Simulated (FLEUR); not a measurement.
# Re/1 ML Fe on Re(0001), fcc site, 2 substrate layers: which magnetic order is lowest, part 2 of 3

Wanted: the moments of Re/1 ML Fe on Re(0001), fcc site, 2 substrate layers and the energy of each order that was tried.

FLEUR MaX-R8.1; LDA (VWN); all-electron FLAPW film, Dirac cores, scalar-relativistic bands. The settings are cheaper than careful work needs.

So far. Step 2 (Run 1 (ferro +)): After 54 cycles the largest moment stands at 1.54 μB.

### 3. Start 2: antiferro q=(0,1/2,0) +-

Reversing part of the moments tests the sign of the couplings between them.

The cell is doubled to 8 atoms to hold this order. The mesh is halved along the doubled vector, so that both cells sample the same points. The k list default-1 (kpts.xml, not shown) is a Γ-centred 6×3×1 mesh.

Input file inp.xml:

```
<?xml version="1.0" encoding="UTF-8" standalone="no"?>
<fleurInput fleurInputVersion="0.39">
   <comment>
      FeRe3
   </comment>
   <calculationSetup>
      <cutoffs Kmax="3.6" Gmax="10.8" GmaxXC="10.8" numbands="0"/>
      <scfLoop itmax="120" minDistance="0.00002" maxIterBroyd="15" imix="Anderson" alpha="0.03" precondParam="0.0" spinf="2.0" sdNocoIR="T"/>
      <coreElectrons ctail="T" frcor="F" kcrel="0" coretail_lmax="0"/>
      <xcFunctional name="vwn" relativisticCorrections="F"/>
      <magnetism jspins="2"/>
      <soc l_soc="F" theta="0.0" phi="0.0" spav="F"/>
      <expertModes spex="0" secvar="F"/>
      <geometryOptimization l_f="F" forcealpha="1.0" forcemix="BFGS" epsdisp="0.00001" epsforce="0.00001"/>
      <ldaU l_linMix="F" mixParam="0.05" spinf="1.0"/>
   </calculationSetup>
   <cell>
      <bzIntegration valenceElectrons="122.0" mode="gauss" fermiSmearingEnergy="0.00183747">
         <kPointListSelection listName="default-1"/>
         <xi:include xmlns:xi="http://www.w3.org/2001/XInclude" href="kpts.xml"> </xi:include>
      </bzIntegration>
      <xi:include xmlns:xi="http://www.w3.org/2001/XInclude" href="sym.xml"> </xi:include>
      <filmLattice scale="1.0" dVac="17.71" dTilda="20.21">
         <bravaisMatrixFilm>
            <row-1>    5.2171558847956803     0.0000000000000000</row-1>
            <row-2>   -5.2171558847956803     9.0363793100140111</row-2>
         </bravaisMatrixFilm>
         <vacuumEnergyParameters vacuum="1" spinUp="-.25" spinDown="-.25"/>
         <vacuumEnergyParameters vacuum="2" spinUp="-.25" spinDown="-.25"/>
      </filmLattice>
   </cell>
   <atomSpecies>
      <species name="Rhenium (Re)" element="Re" atomicNumber="75">
         <mtSphere radius="2.37" gridPoints="783" logIncrement="0.017"/>
         <atomicCutoffs lmax="8" lnonsphr="6"/>
         <electronConfig flipSpins="F">
            <coreConfig>(1s1/2) (2s1/2) (2p1/2) (2p3/2) (3s1/2) (3p1/2) (3p3/2) (4s1/2) (3d3/2) (3d5/2) (4p1/2) (4p3/2) (4d3/2) (4d5/2) (4f5/2) (4f7/2)</coreConfig>
            <valenceConfig>(5s1/2) (5p1/2) (5p3/2) (6s1/2) (5d3/2) (5d5/2)</valenceConfig>
            <stateOccupation state="(5d3/2)" spinUp="1.000000" spinDown="1.000000"/>
            <stateOccupation state="(5d5/2)" spinUp="1.500000" spinDown="1.500000"/>
         </electronConfig>
         <energyParameters s="6" p="6" d="5" f="5"/>
         <lo type="SCLO" l="0" n="5" eDeriv="0"/>
         <lo type="SCLO" l="1" n="5" eDeriv="0"/>
      </species>
      <species name="Iron (Fe) 2.800" element="Fe" atomicNumber="26">
         <mtSphere radius="2.37" gridPoints="783" logIncrement="0.016"/>
         <atomicCutoffs lmax="8" lnonsphr="6"/>
         <electronConfig flipSpins="F">
            <coreConfig>(1s1/2) (2s1/2) (2p1/2) (2p3/2)</coreConfig>
            <valenceConfig>(3s1/2) (3p1/2) (3p3/2) (4s1/2) (3d3/2) (3d5/2)</valenceConfig>
            <stateOccupation state="(3d3/2)" spinUp="1.4" spinDown="1.0"/>
            <stateOccupation state="(3d5/2)" spinUp="3.0" spinDown="0.6"/>
         </electronConfig>
         <energyParameters s="4" p="4" d="3" f="4"/>
         <lo type="SCLO" l="0" n="3" eDeriv="0"/>
         <lo type="SCLO" l="1" n="3" eDeriv="0"/>
      </species>
      <species name="Iron (Fe) -2.800" element="Fe" atomicNumber="26">
         <mtSphere radius="2.37" gridPoints="783" logIncrement="0.016"/>
         <atomicCutoffs lmax="8" lnonsphr="6"/>
         <electronConfig flipSpins="F">
            <coreConfig>(1s1/2) (2s1/2) (2p1/2) (2p3/2)</coreConfig>
            <valenceConfig>(3s1/2) (3p1/2) (3p3/2) (4s1/2) (3d3/2) (3d5/2)</valenceConfig>
            <stateOccupation state="(3d3/2)" spinUp="1.0" spinDown="1.4"/>
            <stateOccupation state="(3d5/2)" spinUp="0.6" spinDown="3.0"/>
         </electronConfig>
         <energyParameters s="4" p="4" d="3" f="4"/>
         <lo type="SCLO" l="0" n="3" eDeriv="0"/>
         <lo type="SCLO" l="1" n="3" eDeriv="0"/>
      </species>
   </atomSpecies>
   <atomGroups>
      <atomGroup species="Rhenium (Re)">
         <filmPos label="                   1">.0000000000 .0000000000 -6.0840633897</filmPos>
         <force calculate="T" relaxXYZ="TTT"/>
      </atomGroup>
      <atomGroup species="Rhenium (Re)">
         <filmPos label="                   2">.0000000000 1.000/2.000 -6.0840633897</filmPos>
         <force calculate="T" relaxXYZ="TTT"/>
      </atomGroup>
      <atomGroup species="Rhenium (Re)">
         <filmPos label="                   3">-1.000/3.000 1.000/6.000 -1.8716956545</filmPos>
         <force calculate="T" relaxXYZ="TTT"/>
      </atomGroup>
      <atomGroup species="Rhenium (Re)">
         <filmPos label="                   4">-1.000/3.000 -1.000/3.000 -1.8716956545</filmPos>
         <force calculate="T" relaxXYZ="TTT"/>
      </atomGroup>
      <atomGroup species="Iron (Fe) 2.800">
         <filmPos label="                   5">1.000/3.000 1.000/3.000 2.1061838676</filmPos>
         <force calculate="T" relaxXYZ="TTT"/>
      </atomGroup>
      <atomGroup species="Iron (Fe) -2.800">
         <filmPos label="                   6">1.000/3.000 -1.000/6.000 2.1061838676</filmPos>
         <force calculate="T" relaxXYZ="TTT"/>
      </atomGroup>
      <atomGroup species="Rhenium (Re)">
         <filmPos label="                   7">.0000000000 .0000000000 6.0840633897</filmPos>
         <force calculate="T" relaxXYZ="TTT"/>
      </atomGroup>
      <atomGroup species="Rhenium (Re)">
         <filmPos label="                   8">.0000000000 1.000/2.000 6.0840633897</filmPos>
         <force calculate="T" relaxXYZ="TTT"/>
      </atomGroup>
   </atomGroups>
   <output dos="F" band="F" slice="F">
      <bandDOS minEnergy="-.5*Htr" maxEnergy="0.5*Htr" sigma="0.015" storeEVData="T"/>
      <plotting iplot="0" polar="F">
         <plot TwoD="T" vec1="  1.0  0.0  0.0" vec2="  0.0  1.0  0.0" vec3="  0.0  0.0  1.0" zero="  0.0  0.0 -0.5" file="plot"/>
      </plotting>
      <moessbauerParams electricFieldGradient="F" isomerShift="F" coreHyperfine="F" valenceHyperfine="F"/>
   </output>
</fleurInput>
```

Input file crystal.txt:

```
FeRe3
&input film=T cartesian=F /
2.76080000000  0.00000000000  0.00000000000
-2.76080000000  4.78184600000  0.00000000000
0.00000000000  0.00000000000  1.00000000000
1.8897261246
1.0 1.0 1.0

8
75 0.00000000000  0.00000000000  -6.08406338973
75 0.00000000000  0.50000000000  -6.08406338973
75 0.66666650000  0.16666650000  -1.87169565451
75 0.66666650000  0.66666650000  -1.87169565451
26 0.33333350000  0.33333350000  2.10618386761 : 2.800
26 0.33333350000  0.83333350000  2.10618386761 : -2.800
75 0.00000000000  0.00000000000  6.08406338973
75 0.00000000000  0.50000000000  6.08406338973

&kpt div1=6 div2=3 div3=1 gamma=T /
```

Command:

```console
> OMP_NUM_THREADS=1 inpgen -f crystal.txt > inpgen.log  # inp.xml is then edited as shown
> OMP_NUM_THREADS=1 mpirun -n 4 fleur_MPI > fleur.log
```

What it wrote:

```text
[banner, memory and clock lines left out]
Welcome to FLEUR        (www.flapw.de)
      MaX-Release 8.1          (www.max-centre.eu)

 ========== k-point set info ==========
 Selected k-point list: default-1
 k-point list type: mesh
 0 x 0 x 0
 Number of k points: 12

 ------------Calculation Setup---------------------------
 Number of PE/node        :            4
 Number of OMP-threads    :            1
 k-points in parallel     :            4
 pe's per k-point         :            1
 No of k-point loops      :            3
 Eigenvalue solver        :       lapack
 Number of basis functions:          814
 Approximate size of matrices (H+S) per k-point:         0.020 GB
 Iteration:     1   Distance:      27.48292476 me/bohr^3
 Iteration:     2   Distance:      17.51041421 me/bohr^3
 Iteration:     3   Distance:      15.79184709 me/bohr^3
 Iteration:     4   Distance:      14.02387341 me/bohr^3
 Iteration:     5   Distance:      10.71567960 me/bohr^3
 Iteration:     6   Distance:       7.44871088 me/bohr^3
 Iteration:     7   Distance:       6.37105068 me/bohr^3
 Iteration:     8   Distance:       6.10045759 me/bohr^3
 Iteration:     9   Distance:       4.53272728 me/bohr^3
 Iteration:    10   Distance:       3.28063201 me/bohr^3
[... 45 iterations left out ...]
 Iteration:    56   Distance:       0.00007010 me/bohr^3
 Iteration:    57   Distance:       0.00005666 me/bohr^3
 Iteration:    58   Distance:       0.00006541 me/bohr^3
 Iteration:    59   Distance:       0.00007342 me/bohr^3
 Iteration:    60   Distance:       0.00004288 me/bohr^3
 Iteration:    61   Distance:       0.00004044 me/bohr^3
 Iteration:    62   Distance:       0.00004109 me/bohr^3
 Iteration:    63   Distance:       0.00002367 me/bohr^3
 Iteration:    64   Distance:       0.00002203 me/bohr^3
 Iteration:    65   Distance:       0.00001778 me/bohr^3

 ********************************************************************
 Run finished successfully
 Stop message:
   all done
 ********************************************************************

--- out.xml (last complete iteration) ---
<iteration numberForCurrentRun="   65" overallNumber="   65">
         [... left out ...]
         <FermiEnergy value="-0.2130808192" units="Htr"/>
         <valenceDensity>
            <mtCharges spin="1">
               <mtCharge atomType="1" total="6.3304456" s="1.1933494" p="3.0914947" d="2.0227216" f="0.0183742"/>
               <mtCharge atomType="2" total="6.2879013" s="1.1933376" p="3.0908904" d="1.9806214" f="0.0185262"/>
               <mtCharge atomType="3" total="6.3471842" s="1.1899875" p="3.1165878" d="2.0112013" f="0.0234730"/>
               <mtCharge atomType="4" total="6.3772885" s="1.1935742" p="3.1211214" d="2.0343534" f="0.0224484"/>
               <mtCharge atomType="5" total="8.4495409" s="1.2159909" p="3.2315629" d="3.9811321" f="0.0161171"/>
               <mtCharge atomType="6" total="6.6334408" s="1.2024048" p="3.2164219" d="2.1931291" f="0.0165553"/>
               <mtCharge atomType="7" total="6.2676147" s="1.1976852" p="3.0894024" d="1.9606838" f="0.0160690"/>
               <mtCharge atomType="8" total="6.2843596" s="1.1965170" p="3.0865784" d="1.9811390" f="0.0162423"/>
            </mtCharges>
            <mtCharges spin="2">
               <mtCharge atomType="1" total="6.2879015" s="1.1933376" p="3.0908904" d="1.9806216" f="0.0185262"/>
               <mtCharge atomType="2" total="6.3304454" s="1.1933494" p="3.0914947" d="2.0227215" f="0.0183742"/>
               <mtCharge atomType="3" total="6.3772884" s="1.1935742" p="3.1211214" d="2.0343532" f="0.0224484"/>
               <mtCharge atomType="4" total="6.3471843" s="1.1899875" p="3.1165878" d="2.0112014" f="0.0234730"/>
               <mtCharge atomType="5" total="6.6334408" s="1.2024048" p="3.2164219" d="2.1931291" f="0.0165553"/>
               <mtCharge atomType="6" total="8.4495409" s="1.2159909" p="3.2315629" d="3.9811322" f="0.0161171"/>
               <mtCharge atomType="7" total="6.2843596" s="1.1965170" p="3.0865784" d="1.9811390" f="0.0162423"/>
               <mtCharge atomType="8" total="6.2676147" s="1.1976852" p="3.0894024" d="1.9606837" f="0.0160690"/>
            </mtCharges>
            <spinDependentCharge spin="1" total="61.0000003" interstitial="7.6633351" mtSpheres="52.9777756" vacuum1="0.1812086" vacuum2="0.1776809"/>
            <spinDependentCharge spin="2" total="61.0000003" interstitial="7.6633351" mtSpheres="52.9777757" vacuum1="0.1812086" vacuum2="0.1776809"/>
            <totalCharge value="122.0000006486"/>
         </valenceDensity>
         [... left out ...]
         <coreStates atomType="     7" atomicNumber=" 75" spin="1" kinEnergy="   9372.0303090452" eigValSum="  -5131.9185911891" lostElectrons=" 0.002525">
            <state n="1" l="0" j="0.5" energy="-2627.7495838198" weight="1.0000000000"/>
            <state n="2" l="0" j="0.5" energy="-455.3498094401" weight="1.0000000000"/>
            <state n="2" l="1" j="0.5" energy="-435.8072237194" weight="1.0000000000"/>
[... rest left out ...]
```

It took 5 min on 4 MPI ranks of Intel Xeon 6975P-C (Granite Rapids), shared host; peak memory 1.6 GiB.

Spin moment in the muffin-tin sphere by atom:

```tsv
atom	spin moment in the muffin-tin sphere (μB)
Re1	0.04
Re2	-0.04
Re3	-0.03
Re4	0.03
Fe5	1.82
Fe6	-1.82
Re7	-0.02
Re8	0.02
```

This step gave:

| Property | Result |
| --- | --- |
| free energy | -2797102.1477 eV |
| program's band gap on this mesh (in a metal only a level spacing) | 0 eV |
| magnetization | 0 μB |
| final state | antiferromagnetic |

It lies 11.6 meV a seeded atom under the first start, and its largest moment is 1.82 μB against 1.54 μB.

### 4. Run 3 (no spin polarisation)

Without spin polarisation no moment can form, so the difference from the other runs is what forming moments gains.

The k list default-1 (kpts.xml, not shown) is a Γ-centred 6×6×1 mesh.

Input file inp.xml:

```
<?xml version="1.0" encoding="UTF-8" standalone="no"?>
<fleurInput fleurInputVersion="0.39">
   <comment>
      FeRe3
   </comment>
   <calculationSetup>
      <cutoffs Kmax="3.6" Gmax="10.8" GmaxXC="10.8" numbands="0"/>
      <scfLoop itmax="120" minDistance="0.00002" maxIterBroyd="15" imix="Anderson" alpha="0.03" precondParam="0.0" spinf="2.0" sdNocoIR="T"/>
      <coreElectrons ctail="T" frcor="F" kcrel="0" coretail_lmax="0"/>
      <xcFunctional name="vwn" relativisticCorrections="F"/>
      <magnetism jspins="1"/>
      <soc l_soc="F" theta="0.0" phi="0.0" spav="F"/>
      <expertModes spex="0" secvar="F"/>
      <geometryOptimization l_f="F" forcealpha="1.0" forcemix="BFGS" epsdisp="0.00001" epsforce="0.00001"/>
      <ldaU l_linMix="F" mixParam="0.05" spinf="1.0"/>
   </calculationSetup>
   <cell>
      <bzIntegration valenceElectrons="61.0" mode="gauss" fermiSmearingEnergy="0.00183747">
         <kPointListSelection listName="default-1"/>
         <xi:include xmlns:xi="http://www.w3.org/2001/XInclude" href="kpts.xml"> </xi:include>
      </bzIntegration>
      <xi:include xmlns:xi="http://www.w3.org/2001/XInclude" href="sym.xml"> </xi:include>
      <filmLattice scale="1.0" dVac="17.71" dTilda="20.21">
         <bravaisMatrixFilm>
            <row-1>    5.2171559559627658    -0.0000000165162063</row-1>
            <row-2>   -2.6085779636761557     4.5181896016222423</row-2>
         </bravaisMatrixFilm>
         <vacuumEnergyParameters vacuum="1" spinUp="-.25" spinDown="-.25"/>
         <vacuumEnergyParameters vacuum="2" spinUp="-.25" spinDown="-.25"/>
      </filmLattice>
   </cell>
   <atomSpecies>
      <species name="Rhenium (Re)" element="Re" atomicNumber="75">
         <mtSphere radius="2.37" gridPoints="783" logIncrement="0.017"/>
         <atomicCutoffs lmax="8" lnonsphr="6"/>
         <electronConfig flipSpins="F">
            <coreConfig>(1s1/2) (2s1/2) (2p1/2) (2p3/2) (3s1/2) (3p1/2) (3p3/2) (4s1/2) (3d3/2) (3d5/2) (4p1/2) (4p3/2) (4d3/2) (4d5/2) (4f5/2) (4f7/2)</coreConfig>
            <valenceConfig>(5s1/2) (5p1/2) (5p3/2) (6s1/2) (5d3/2) (5d5/2)</valenceConfig>
            <stateOccupation state="(5d3/2)" spinUp="1.000000" spinDown="1.000000"/>
            <stateOccupation state="(5d5/2)" spinUp="1.500000" spinDown="1.500000"/>
         </electronConfig>
         <energyParameters s="6" p="6" d="5" f="5"/>
         <lo type="SCLO" l="0" n="5" eDeriv="0"/>
         <lo type="SCLO" l="1" n="5" eDeriv="0"/>
      </species>
      <species name="Iron (Fe)" element="Fe" atomicNumber="26">
         <mtSphere radius="2.37" gridPoints="783" logIncrement="0.016"/>
         <atomicCutoffs lmax="8" lnonsphr="6"/>
         <electronConfig flipSpins="F">
            <coreConfig>(1s1/2) (2s1/2) (2p1/2) (2p3/2)</coreConfig>
            <valenceConfig>(3s1/2) (3p1/2) (3p3/2) (4s1/2) (3d3/2) (3d5/2)</valenceConfig>
            <stateOccupation state="(3d3/2)" spinUp="1.200000" spinDown="1.200000"/>
            <stateOccupation state="(3d5/2)" spinUp="1.800000" spinDown="1.800000"/>
         </electronConfig>
         <energyParameters s="4" p="4" d="3" f="4"/>
         <lo type="SCLO" l="0" n="3" eDeriv="0"/>
         <lo type="SCLO" l="1" n="3" eDeriv="0"/>
      </species>
   </atomSpecies>
   <atomGroups>
      <atomGroup species="Rhenium (Re)">
         <filmPos label="                   1">.0000000000 .0000000000 -6.0840633897</filmPos>
         <force calculate="T" relaxXYZ="TTT"/>
      </atomGroup>
      <atomGroup species="Rhenium (Re)">
         <filmPos label="                   2">-1.000/3.000 1.000/3.000 -1.8716956545</filmPos>
         <force calculate="T" relaxXYZ="TTT"/>
      </atomGroup>
      <atomGroup species="Iron (Fe)">
         <filmPos label="                   3">1.000/3.000 -1.000/3.000 2.1061838676</filmPos>
         <force calculate="T" relaxXYZ="TTT"/>
      </atomGroup>
      <atomGroup species="Rhenium (Re)">
         <filmPos label="                   4">.0000000000 .0000000000 6.0840633897</filmPos>
         <force calculate="T" relaxXYZ="TTT"/>
      </atomGroup>
   </atomGroups>
   <output dos="F" band="F" slice="F">
      <bandDOS minEnergy="-.5*Htr" maxEnergy="0.5*Htr" sigma="0.015" storeEVData="T"/>
      <plotting iplot="0" polar="F">
         <plot TwoD="T" vec1="  1.0  0.0  0.0" vec2="  0.0  1.0  0.0" vec3="  0.0  0.0  1.0" zero="  0.0  0.0 -0.5" file="plot"/>
      </plotting>
      <moessbauerParams electricFieldGradient="F" isomerShift="F" coreHyperfine="F" valenceHyperfine="F"/>
   </output>
</fleurInput>
```

Input file crystal.txt:

```
FeRe3
&input film=T cartesian=F /
2.76080003766  -0.00000000874  0.00000000000
-1.38040001126  2.39092297175  0.00000000000
0.00000000000  0.00000000000  1.00000000000
1.8897261246
1.0 1.0 1.0

4
75 0.00000000000  0.00000000000  -6.08406338973
75 0.66666666667  0.33333333333  -1.87169565451
26 0.33333333333  0.66666666667  2.10618386761
75 0.00000000000  0.00000000000  6.08406338973

&kpt div1=6 div2=6 div3=1 gamma=T /
```

Command:

```console
> OMP_NUM_THREADS=1 inpgen -f crystal.txt > inpgen.log  # inp.xml is then edited as shown
> OMP_NUM_THREADS=4 fleur_MPI > fleur.log
```

What it wrote:

```text
[banner, memory and clock lines left out]
Welcome to FLEUR        (www.flapw.de)
      MaX-Release 8.1          (www.max-centre.eu)

 ========== k-point set info ==========
 Selected k-point list: default-1
 k-point list type: mesh
 6 x 6 x 1
 Number of k points: 7

 [... set-up left out ...]
 Iteration:     1   Distance:      37.75122787 me/bohr^3
 Iteration:     2   Distance:      23.61112535 me/bohr^3
 Iteration:     3   Distance:      15.81658785 me/bohr^3
 Iteration:     4   Distance:      16.46943740 me/bohr^3
 Iteration:     5   Distance:      11.85464190 me/bohr^3
[...]
[... left out ...]
         <FermiEnergy value="-0.2120835687" units="Htr"/>
         [... left out ...]
         <totalEnergy value="   -51395.8002674378" units="Htr">
            <sumOfEigenvalues value="   -31595.5831393174">
               <coreElectrons value="-31516.9765767016"/>
               <valenceElectrons value="-78.6065626158"/>
            </sumOfEigenvalues>
         [... left out ...]
            <freeEnergy value="-51395.8002674378"/>
            <extrapolationTo0K value="-51395.8002674378"/>
         </totalEnergy>
         <densityConvergence units="me/bohr^3">
            <chargeDensity spin="1" distance="0.0000163009"/>
         </densityConvergence>
      </iteration>
```

Wall time 26 s (1 MPI rank); peak memory 0.1 GiB.

This step gave:

```yaml
free_energy: -1398550.9725 eV
program_s_band_gap_on_this_mesh_in_a_metal_only_a_level_spacing: 0 eV
final_state: non-magnetic (no spin polarisation)
```

It lies 89.7 meV a seeded atom over the first start.

[end of part 2 of 3]

[Logs and program files are shortened in this print: banners, set-up blocks, solver, clock and traceback lines can be left out without a mark of their own.]

[Logs are printed without paths, hosts, clocks, repeated set-up lines and the standing remarks that a program may print on its own settings, such as how far it seeks lower states.]

[Hosts, paths, dates, database ids (printed as entryN), source tags and the programs' standing remarks are cut or masked in the printed files.]

[Where a cell is said to come from a database of computed structures, the database is the Materials Project.]
